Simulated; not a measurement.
# Ti2CO2 MXene monolayer in a perpendicular field, part 2 of 3

Wanted: the out-of-plane response of the Ti2CO2 MXene monolayer. A positive field points along +c.

Plane-wave DFT, PBE-D3(BJ), built-in PAW (the session's first sound run).

So far. Step 2 (Relaxation): The lattice constant a goes from 3.100 to 3.010 Å.

**3. Single point, field 0**

A sawtooth potential applies the field, turning back in the middle of the vacuum. With the dipole correction the typed value is the field outside the slab. The induced dipole is small, so the SCF threshold is tight.

The cell differs from the one that the last finished run ended in (c 40.243 → 22.432 Å).

File input.yaml:

```yaml
crystal:
  lattice:
    - [3.0099478682, 0.0, 0.0]
    - [-1.5049739341, 2.6066913179, 0.0]
    - [0.0, 0.0, 22.4318544021]
  atoms:
    - { symbol: O, position: [0.3333333333, 0.6666666667, 0.4012151576] }
    - { symbol: Ti, position: [0.6666666667, 0.3333333333, 0.4419572927] }
    - { symbol: C, position: [0.0, 0.0, 0.5] }
    - { symbol: Ti, position: [0.3333333333, 0.6666666667, 0.5580427073] }
    - { symbol: O, position: [0.6666666667, 0.3333333333, 0.5987848424] }
kpoints:
  mp_grid: { grid: [18, 18, 1] }
  band_path:
    path: [[0, 0, 0], [0.5, 0, 0], [0.33333333, 0.33333333, 0], [0, 0, 0]]
    npoints: 16
hamiltonian:
  xc: pbe
  dispersion: d3bj
scf:
  occupations: { method: fermi_dirac, width: 0.02585 }
  convergence: { dr2_threshold: 1.0e-10 }
efield:
  axis: 3
  dipole_correction: true
  ramp_position: 0.97
  ramp_width: 0.06
  amplitude: 0
output:
  dos: { projected: true, e_range: [-6, 5] }
  bader: true
  write_potential: true
  write_density: true
  volumetric_format: npy
  elf: true
```

Run with:

```sh
$ dft run input.yaml --threads 4 --pin off --max-ram 6144MiB --backend cpu --events-out ev --progress --plain --runs-dir out
```

Numbers of over 12 decimals in the logs are rounded to 6 here.

What it wrote:

```text
[...]
Crystal: 5 atoms, lattice volume = 176.000 Å³
Basis set: ecut = 420 eV, 3327 PW (Γ)
Bands: 25, of which v1, the nominal top of the filled ones, is band 20 counted from 1 (19 counted from 0)
Symmetry: 6 space group operations
k-points: 37 of 324 (time reversal used)
[...]
SCF iter   1: F=—  HF=-6391.592909 eV  |F-HF|=—  |Δ(HF+E_count)|=         —  Δρ=3.32e-3  dr2=2.93e-2  ethr=1.77e-3  p=0.000 e·Å  D=5.60e-14 V/Å  ΔV_dip=-0.00 eV  dr2_dipole=2.27e-8  V_vac-E_F(+/−)=5.30/5.30 eV  ⟨swp⟩=6.9  Hψ=4587  notcnv=0
efield: sawtooth ramp at fractional position 0.9700 (set: `efield.ramp_position`, or a place that a band, a saddle search or an elastic batch's reference lends), width 0.0600; the density the first Hamiltonian is built on has a dipole p = 0.000 e·Å; the dipole correction subtracts the counter field D = 5.60e-14 V/Å, which shifts the + side's vacuum level by -0.00 eV against the − side's; the planar-averaged density in the ramp window peaks in size at 2.4e-6 e/Å³
[...]
SCF iter   2: F=—  HF=-6391.589282 eV  |F-HF|=—  |Δ(HF+E_count)|=   3.63e-3  Δρ=3.51e-3  dr2=3.15e-2  ethr=7.31e-5  p=0.000 e·Å  D=1.08e-4 V/Å  ΔV_dip=-0.00 eV  dr2_dipole=1.21e-6  V_vac-E_F(+/−)=5.68/5.68 eV  ⟨swp⟩=3.6  Hψ=2203  notcnv=0  defer=12
[...]
SCF iter  14: F=-6391.586088 eV  HF=-6391.586088 eV  |F-HF|=2.91e-11  |Δ(HF+E_count)|=  5.82e-11  Δρ=1.16e-7  dr2=6.33e-11  ethr=1.00e-12  p=-0.000 e·Å  D=-3.53e-7 V/Å  ΔV_dip=0.00 eV  dr2_dipole=1.27e-11  V_vac-E_F(+/−)=5.70/5.70 eV  ⟨swp⟩=5.6  Hψ=2473  notcnv=0
SCF 1 converged in 14 iterations: F = -6391.586088 eV  dr2 = 6.33e-11
[...]
NSCF: frozen V_eff on 49 k-points
efield: sawtooth ramp at fractional position 0.9700 (kept from the solve that this one continues, or follows in the run), width 0.0600; the density the first Hamiltonian is built on has a dipole p = -0.000 e·Å; the dipole correction subtracts the counter field D = -3.53e-7 V/Å, which shifts the + side's vacuum level by +0.00 eV against the − side's; the planar-averaged density in the ramp window peaks in size at 5.4e-7 e/Å³
[...]
SCF converged after 14 iterations
Free energy (F): -6391.586088 eV
[...]
Internal energy: -6391.586066 eV  (E = F + TS)
E sigma→0 (E₀):  -6391.586077 eV
Entropy (-TS):   -0.000022 eV (-0.004 meV/atom)
Fermi energy:    -0.356924 eV
Dipole field:    D = 0.000005 V/Å  (p = 0.000005 e·Å, saw-weighted, corrected)
Work function:   Φ+ = 5.6999 eV   Φ− = 5.7000 eV
Levels:          The Fermi level and band energies are counted from a zero that moves with the ramp; work functions are not
[...]
--- Band table (eV; the first three rows and the last of 37) ---
  k-point 0: bands = [... 16 lower, -5.0080, -1.6381, -0.4947, -0.4947, 0.1720, 0.1720, 0.9991, 0.9991, ... 1 higher]
  k-point 1: bands = [... 16 lower, -4.9154, -1.5754, -0.9022, -0.7592, 0.3376, 0.4369, 0.8809, 1.0099, ... 1 higher]
  k-point 2: bands = [... 16 lower, -4.7176, -1.6397, -1.4616, -1.1680, 0.3176, 0.7658, 0.9950, 1.1303, ... 1 higher]
  k-point 36: bands = [... 16 lower, -4.5792, -3.6642, -3.3600, -3.3600, 0.6988, 1.1291, 1.1291, 1.9494, ... 1 higher]
--- Bader charges: 5 sites ---
  site symbol  charge [e]  shift [e]
     0      O     -1.1242     0.0018
     1     Ti      1.9804     0.0014
     2      C     -1.7125     0.0008
     3     Ti      1.9804     0.0014
     4      O     -1.1242     0.0018
  estimated error of the sums over rays = 7.2e-4 e
```

Elapsed: 16 s, on 4 threads of Intel Xeon Platinum 8488C (Sapphire Rapids), shared host; peak memory 0.61 GiB; 63 s of CPU time.

Numbers from this step:

```yaml
dipole_along_the_normal: 4.64e-6 e·Å
gap_along_the_path: 0.3074 eV
smallest_direct_gap_along_the_path: 0.6667 eV
ionisation_energy_upper_face: 5.838 eV
electron_affinity_upper_face: 5.530 eV
gap_the_smaller_of_path_and_mesh: 0.3074 eV
```

Running mean over a fixed 2.5 Å (it still follows the layers) of the planar mean; the ramp of the sawtooth is left out. The electron's electrostatic potential energy less the Fermi level by z:

```csv
z (Å),electron's electrostatic potential energy less the Fermi level (eV)
2.99,5.70
3.44,5.70
3.89,5.70
4.34,5.70
4.79,5.70
5.23,5.70
5.68,5.70
6.13,5.69
6.58,5.65
7.03,5.47
7.48,4.41
7.93,1.94
8.37,-1.26
8.82,-4.49
9.27,-7.21
9.72,-9.10
10.17,-10.1
10.62,-9.52
11.07,-9.06
11.37,-9.06
11.81,-9.52
12.26,-10.1
12.71,-9.10
13.16,-7.21
13.61,-4.49
14.06,-1.26
14.51,1.94
14.95,4.41
15.40,5.47
15.85,5.65
16.30,5.69
16.75,5.70
17.20,5.70
17.65,5.70
18.09,5.70
18.54,5.70
18.99,5.70
19.44,5.70
```

The density of states has structure finer than the step of the table below, so its rows give means over 0.2 eV, whole bins alone (the curve runs from -6 to 1.09 eV). Peaks (eV: height): -5.59: 11.4, -5.37: 11.0, -4.98: 9.40, -4.65: 12.5, -4.48: 18.7, -4.21: 19.4, -2.06: 7.39.

The density of states by energy, zero at the Fermi level of the run, which the smearing sets inside the gap; means over each step:

energy (eV), density of states (states/eV a cell) and a bar:
```
     -5.8        4.7 ###############
     -5.6        5.6 ##################
     -5.4        4.7 ###############
     -5.2        4.0 #############
     -5.0        5.2 #################
     -4.8        7.3 #######################
     -4.6        9.4 ##############################
     -4.4        5.8 ##################
     -4.2        7.3 #######################
     -4.0        1.3 ####
     -3.8        0.1 
     -3.6        1.5 #####
     -3.4        1.9 ######
     -3.2        2.4 ########
     -3.0        2.5 ########
     -2.8        1.9 ######
     -2.6        1.9 ######
     -2.4        2.1 #######
     -2.2        3.0 ##########
     -2.0        3.5 ###########
     -1.8        2.9 #########
     -1.6        1.6 #####
     -1.4        1.2 ####
     -1.2        1.7 ######
     -1.0        0.6 ##
     -0.8        0.3 #
     -0.6        0.2 #
     -0.4        0.2 #
     -0.2        0.1 
      0.0        0.0 
      0.2        0.8 ##
      0.4        2.0 ######
      0.6        4.0 #############
      0.8        2.3 ########
```

Projected DOS per atom over height of the atomic layer and energy from the Fermi level. Layers: O Ti C Ti O from below.

Ten even steps from '0' (0.00 states/eV) to '9' (2.91 states/eV), each cell a mean:
```
02020
04040
01010
00000
00000
00000
00100
00200
01310
11411
11311
01210
11211
11211
00100
00000
81018
93139
62326
31113
62026
42124
```
Columns: height of the atomic layer (Å) from 9 to 13.4 (not evenly spaced); rows upwards: energy from the Fermi level (eV) from -5.96 to 1.06.

Electronic bands along the path, in eV, zero at the Fermi level of the run, which the smearing sets inside the gap:

```csv
point,band 17,band 18,band 19,band 20,band 21,band 22,band 23,band 24
Γ,-4.65,-1.28,-0.14,-0.14,0.53,0.53,1.36,1.36
halfway,-4.08,-3.00,-1.56,-1.54,0.45,1.35,1.68,2.28
M,-4.22,-3.72,-2.02,-1.66,0.17,1.46,2.10,2.14
halfway,-4.27,-3.56,-2.62,-2.32,0.75,1.48,1.79,2.25
K,-4.22,-3.31,-3.00,-3.00,1.06,1.49,1.49,2.31
halfway,-4.05,-3.01,-2.29,-1.72,0.66,1.53,1.77,2.10
Γ,-4.65,-1.28,-0.14,-0.14,0.53,0.53,1.36,1.36
```

ELF in the ca plane at fractional y = 0.333, with atoms of Ti and O within 0.2 Å of it. It is the smooth field of the valence electrons, not physical close to the nuclei.

Values, 5 rows by 16 columns, each cell a mean:
```
0.00 0.00 0.00 0.00 0.00 0.00 0.04 0.15 0.44 0.30 0.27 0.42 0.77 0.34 0.02 0.00
0.00 0.00 0.00 0.00 0.00 0.00 0.01 0.11 0.37 0.32 0.13 0.60 0.66 0.47 0.03 0.00
0.00 0.00 0.00 0.00 0.00 0.00 0.05 0.16 0.44 0.30 0.25 0.43 0.76 0.34 0.02 0.00
0.00 0.00 0.00 0.00 0.00 0.01 0.16 0.56 0.24 0.51 0.44 0.16 0.24 0.06 0.00 0.00
0.00 0.00 0.00 0.00 0.00 0.01 0.16 0.58 0.23 0.52 0.45 0.14 0.22 0.06 0.00 0.00
```
Columns run along c (16.0 Å, from fractional 0.06 to 0.78 of the cell), rows up along a (3.0 Å). Atoms in or near the plane, at fractional coordinates: Ti at (0.44, 0.67), O at (0.60, 0.67).

Electrostatic potential energy in the ca plane at fractional y = 0.333, with atoms of Ti and O within 0.2 Å of it. With pseudopotentials it is smooth inside the atoms' cores, unlike the true potential.

Ten even steps from '0' (-38 eV) to '9' (5 eV), each cell a mean:
```
99999999999999999999874225788877767999999999
99999999999999999999850001688887201799999999
99999999999999999999740000588886000599999999
99999999999999999999851002688887202799999999
99999999999999999999875335788877778999999999
99999999999999999999988778888755689999999999
99999999999999999999988888877644689999999999
99999999999999999999987777888765789999999999
```
Columns run along c (16.0 Å, from fractional 0.06 to 0.78 of the cell; values clipped at the 3rd and 97th percentile), rows up along a (3.0 Å). Atoms in or near the plane, at fractional coordinates: Ti at (0.44, 0.67), O at (0.60, 0.67).

Valence density in the ca plane at fractional y = 0.333, with atoms of Ti and O within 0.2 Å of it. It is the smooth field of the valence electrons, not physical close to the nuclei.

Ten steps, logarithmic in the rise over the least value, from '0' (0.0 e/Å³) to '9' (9.4 e/Å³), each cell a mean:
```
00000000000000001234664332223554210000000000
00000000000000000137997322225787410000000000
00000000000000000148997321135898520000000000
00000000000000000137986322224787410000000000
00000000000000001234554332223454210000000000
00000000000000001333323333343321100000000000
00000000000000002343223344444311000000000000
00000000000000001233333333333322100000000000
```
Columns run along c (16.0 Å, from fractional 0.11 to 0.83 of the cell), rows up along a (3.0 Å). Atoms in or near the plane, at fractional coordinates: Ti at (0.44, 0.67), O at (0.60, 0.67).

The gap is 0.31 eV, with the valence edge 5.84 eV and the conduction edge 5.53 eV under the upper vacuum level.

**4. Single point, field 0.03 V/Å**

Changes to input.yaml since step 3:

```diff
@@ -27,6 +27,4 @@
   ramp_width: 0.06
-  amplitude: 0
+  amplitude: 0.03
 output:
-  dos: { projected: true, e_range: [-6, 5] }
-  bader: true
   write_potential: true
@@ -34,2 +32 @@
   volumetric_format: npy
-  elf: true
```

What it wrote:

```text
[...]
Crystal: 5 atoms, lattice volume = 176.000 Å³
Basis set: ecut = 420 eV, 3327 PW (Γ)
Bands: 25, of which v1, the nominal top of the filled ones, is band 20 counted from 1 (19 counted from 0)
Symmetry: 6 space group operations
k-points: 37 of 324 (time reversal used)
[...]
k-point 0: bands = [... 16 lower, -5.0080, -1.6381, -0.4947, -0.4947, 0.1720, 0.1720, 0.9991, 0.9991, ... 1 higher]
  k-point 1: bands = [... 16 lower, -4.9154, -1.5755, -0.9022, -0.7593, 0.3375, 0.4369, 0.8809, 1.0099, ... 1 higher]
  k-point 2: bands = [... 16 lower, -4.7176, -1.6397, -1.4616, -1.1680, 0.3176, 0.7658, 0.9950, 1.1303, ... 1 higher]
  k-point 36: bands = [... 16 lower, -4.5776, -3.6642, -3.3625, -3.3574, 0.6987, 1.1269, 1.1314, 1.9494, ... 1 higher]
[key lines of the parts left out:]
SCF converged after 15 iterations
Free energy (F): -6391.586194 eV
Fermi energy:    -0.356943 eV
Dipole field:    D = 0.007260 V/Å  (p = 0.007061 e·Å, saw-weighted, corrected)
```

The job ended after 5.9 s (4 threads; peak memory 0.59 GiB).

The dipole is 0.00706 e·Å, and the gap 0.307 eV.

**5. Atoms held, field -0.03 V/Å**

Changes to input.yaml since step 4:

```diff
@@ -27,3 +27,3 @@
   ramp_width: 0.06
-  amplitude: 0.03
+  amplitude: -0.03
 output:
```

What it wrote:

```text
[...]
Crystal: 5 atoms, lattice volume = 176.000 Å³
Basis set: ecut = 420 eV, 3327 PW (Γ)
Bands: 25, of which v1, the nominal top of the filled ones, is band 20 counted from 1 (19 counted from 0)
Symmetry: 6 space group operations
k-points: 37 of 324 (time reversal used)
[...]
k-point 0: bands = [... 16 lower, -5.0080, -1.6381, -0.4947, -0.4947, 0.1720, 0.1720, 0.9991, 0.9991, ... 1 higher]
  k-point 1: bands = [... 16 lower, -4.9154, -1.5755, -0.9022, -0.7593, 0.3375, 0.4369, 0.8809, 1.0099, ... 1 higher]
  k-point 2: bands = [... 16 lower, -4.7176, -1.6397, -1.4616, -1.1680, 0.3176, 0.7658, 0.9950, 1.1303, ... 1 higher]
  k-point 36: bands = [... 16 lower, -4.5776, -3.6642, -3.3625, -3.3574, 0.6987, 1.1269, 1.1314, 1.9494, ... 1 higher]
[key lines of the parts left out:]
SCF converged after 15 iterations
Free energy (F): -6391.586194 eV
Fermi energy:    -0.356943 eV
Dipole field:    D = -0.007260 V/Å  (p = -0.007061 e·Å, saw-weighted, corrected)
```

Run time: 6 s. Hardware: 4 threads; peak memory 0.59 GiB; 23 s of CPU time.

The dipole is -0.00706 e·Å, and the gap 0.307 eV.

**6. Atoms held, field 0.15 V/Å**

Changes to input.yaml since step 5:

```diff
@@ -27,3 +27,3 @@
   ramp_width: 0.06
-  amplitude: -0.03
+  amplitude: 0.15
 output:
```

What it wrote:

```text
[...]
Crystal: 5 atoms, lattice volume = 176.000 Å³
Basis set: ecut = 420 eV, 3327 PW (Γ)
Bands: 25, of which v1, the nominal top of the filled ones, is band 20 counted from 1 (19 counted from 0)
Symmetry: 6 space group operations
k-points: 37 of 324 (time reversal used)
[...]
k-point 0: bands = [... 16 lower, -5.0082, -1.6387, -0.4953, -0.4953, 0.1714, 0.1714, 0.9987, 0.9987, ... 1 higher]
  k-point 1: bands = [... 16 lower, -4.9157, -1.5760, -0.9028, -0.7598, 0.3369, 0.4363, 0.8804, 1.0095, ... 1 higher]
  k-point 2: bands = [... 16 lower, -4.7179, -1.6403, -1.4621, -1.1686, 0.3170, 0.7652, 0.9946, 1.1299, ... 1 higher]
  k-point 36: bands = [... 16 lower, -4.5717, -3.6647, -3.3729, -3.3476, 0.6982, 1.1174, 1.1398, 1.9490, ... 1 higher]
[key lines of the parts left out:]
SCF converged after 15 iterations
Free energy (F): -6391.588736 eV
Fermi energy:    -0.357511 eV
Dipole field:    D = 0.036300 V/Å  (p = 0.035307 e·Å, saw-weighted, corrected)
```

It took 6 s on 4 threads; peak memory 0.58 GiB.

The dipole is 0.0353 e·Å, and the gap 0.307 eV.

**7. Atoms held, field 0.25 V/Å**

Changes to input.yaml since step 6:

```diff
@@ -27,3 +27,3 @@
   ramp_width: 0.06
-  amplitude: 0.15
+  amplitude: 0.25
 output:
```

What it wrote:

```text
[...]
Crystal: 5 atoms, lattice volume = 176.000 Å³
Basis set: ecut = 420 eV, 3327 PW (Γ)
Bands: 25, of which v1, the nominal top of the filled ones, is band 20 counted from 1 (19 counted from 0)
Symmetry: 6 space group operations
k-points: 37 of 324 (time reversal used)
[...]
k-point 0: bands = [... 16 lower, -5.0086, -1.6397, -0.4962, -0.4962, 0.1703, 0.1703, 0.9980, 0.9980, ... 1 higher]
  k-point 1: bands = [... 16 lower, -4.9162, -1.5771, -0.9037, -0.7608, 0.3358, 0.4352, 0.8796, 1.0089, ... 1 higher]
  k-point 2: bands = [... 16 lower, -4.7185, -1.6415, -1.4629, -1.1695, 0.3159, 0.7640, 0.9937, 1.1293, ... 1 higher]
  k-point 36: bands = [... 16 lower, -4.5671, -3.6657, -3.3818, -3.3398, 0.6972, 1.1090, 1.1464, 1.9482, ... 1 higher]
[key lines of the parts left out:]
SCF converged after 15 iterations
Free energy (F): -6391.593444 eV
Fermi energy:    -0.358564 eV
Dipole field:    D = 0.060505 V/Å  (p = 0.058850 e·Å, saw-weighted, corrected)
```

Elapsed: 6.1 s, on 4 threads; peak memory 0.58 GiB; 23 s of CPU time.

The dipole is 0.0588 e·Å, and the gap 0.307 eV.

**8. Single point, field -0.25 V/Å**

Changes to input.yaml since step 7:

```diff
@@ -27,4 +27,6 @@
   ramp_width: 0.06
-  amplitude: 0.25
+  amplitude: -0.25
 output:
+  dos: { projected: true, e_range: [-6, 5] }
+  bader: true
   write_potential: true
@@ -32 +34,2 @@
   volumetric_format: npy
+  elf: true
```

What it wrote:

```text
[...]
Crystal: 5 atoms, lattice volume = 176.000 Å³
Basis set: ecut = 420 eV, 3327 PW (Γ)
Bands: 25, of which v1, the nominal top of the filled ones, is band 20 counted from 1 (19 counted from 0)
Symmetry: 6 space group operations
k-points: 37 of 324 (time reversal used)
[...]
k-point 36: bands = [... 16 lower, -4.5671, -3.6657, -3.3818, -3.3398, 0.6972, 1.1090, 1.1464, 1.9482, ... 1 higher]
--- Bader charges: 5 sites ---
  site symbol  charge [e]  shift [e]
     0      O     -1.1163     0.0018
     1     Ti      1.9819     0.0014
     2      C     -1.7125     0.0008
     3     Ti      1.9790     0.0014
     4      O     -1.1321     0.0018
  estimated error of the sums over rays = 7.4e-4 e
[key lines of the parts left out:]
SCF converged after 15 iterations
Free energy (F): -6391.593444 eV
Fermi energy:    -0.358563 eV
Dipole field:    D = -0.060506 V/Å  (p = -0.058851 e·Å, saw-weighted, corrected)
```

Run time: 17 s. Hardware: 4 threads; peak memory 0.59 GiB.

The dipole is -0.0589 e·Å, and the gap 0.307 eV.

**9. Response, atoms held**

This step: plane-wave DFT, PBE-D3(BJ), built-in PAW; response to a field along the normal, atoms held.

The dipoles give the slope, and the difference of two potentials shows where the field is screened.

Numbers from this step:

```
equivalent conductor thickness p/(ε₀AE) : 5.429 Å
distance between the outer atoms        : 4.432 Å
```

Table of dipole of the cell by applied field:

```csv
applied field (V/Å),dipole of the cell (e·Å)
-0.250,-0.0589
-0.030,-0.00706
0.000,4.6e-6
0.030,0.00706
0.150,0.0353
0.250,0.0588
```

Local field over the applied field, running mean. From the potentials at -0.03 and 0.03 V/Å; running mean over 2.5 Å. The local field over applied field by z:

```csv
z (Å),local field over applied field
4.04,1.000
4.49,1.000
4.79,1.000
5.23,0.999
5.53,0.998
5.98,0.993
6.43,0.978
6.73,0.956
7.18,0.889
7.48,0.815
7.93,0.679
8.37,0.524
8.67,0.419
9.12,0.276
9.42,0.194
9.87,0.108
10.32,0.0634
10.62,0.0484
11.07,0.0447
11.37,0.0447
11.81,0.0484
12.11,0.0634
12.56,0.108
13.01,0.194
13.31,0.276
13.76,0.419
14.06,0.524
14.51,0.679
14.95,0.815
15.25,0.889
15.70,0.956
16.00,0.978
16.45,0.993
16.90,0.998
17.20,0.999
17.65,1.000
17.95,1.000
18.39,1.000
```

Electrons, planar mean, per unit field. Table of induced electron density by z:

z (Å), induced electron density (e/Å³ per V/Å) and a bar from the least value:
```
      4.5    0.00000 ###############
      5.0    0.00000 ###############
      5.5    0.00001 ###############
      6.0    0.00003 ###############
      6.5    0.00010 ################
      7.0    0.00035 #################
      7.5    0.00109 ####################
      8.0    0.00279 ###########################
      8.5    0.00361 ##############################
      9.0    0.00147 #####################
      9.5    0.00073 ##################
     10.0   -0.00008 ###############
     10.5    0.00062 ##################
     11.0    0.00006 ################
     11.5   -0.00011 ###############
     12.0   -0.00061 #############
     12.5    0.00013 ################
     13.0   -0.00102 ###########
     13.5   -0.00150 #########
     14.0   -0.00375 
     14.5   -0.00251 #####
     15.0   -0.00095 ###########
     15.5   -0.00030 ##############
     16.0   -0.00009 ###############
     16.5   -0.00002 ###############
     17.0   -0.00001 ###############
     17.5    0.00000 ###############
     18.0    0.00000 ###############
```

The smaller of the gaps on the path and on the k-mesh, counted as 0 under 0.03 eV. The gap stays at 0.307 eV for applied field from -0.25 to 0.25 V/Å.

By hand: between -0.03 and 0.03 V/Å the dipole changes by 0.01412 e·Å, a slope of 0.2354 e·Å²/V. A perfect conductor of thickness t has p = ε₀AEt, so t = 180.95 × 0.2354 / 7.846 = 5.43 Å (e/ε₀ = 180.95 V·Å, A in Å²).

The induced dipole is that of a conductor 5.43 Å thick.

(Continued in part 3 of 3.)

[Logs are printed without paths, hosts, clocks, repeated set-up lines and the standing remarks that a program may print on its own settings, such as how far it seeks lower states.]

[Hosts, paths, dates, database ids (printed as entryN), source tags and the programs' standing remarks are cut or masked in the printed files.]

[Maps of the electrostatic potential energy from the program leave out the sawtooth potential of an applied field or a dipole correction, so their vacuum need not be flat; planar profiles and work functions include it.]

[The density of states shown here was stored with 400 of the rows of the run's finer table, so its peaks can read low, often by over a quarter, or be missed, and its means over a window can be off by a tenth or more.]
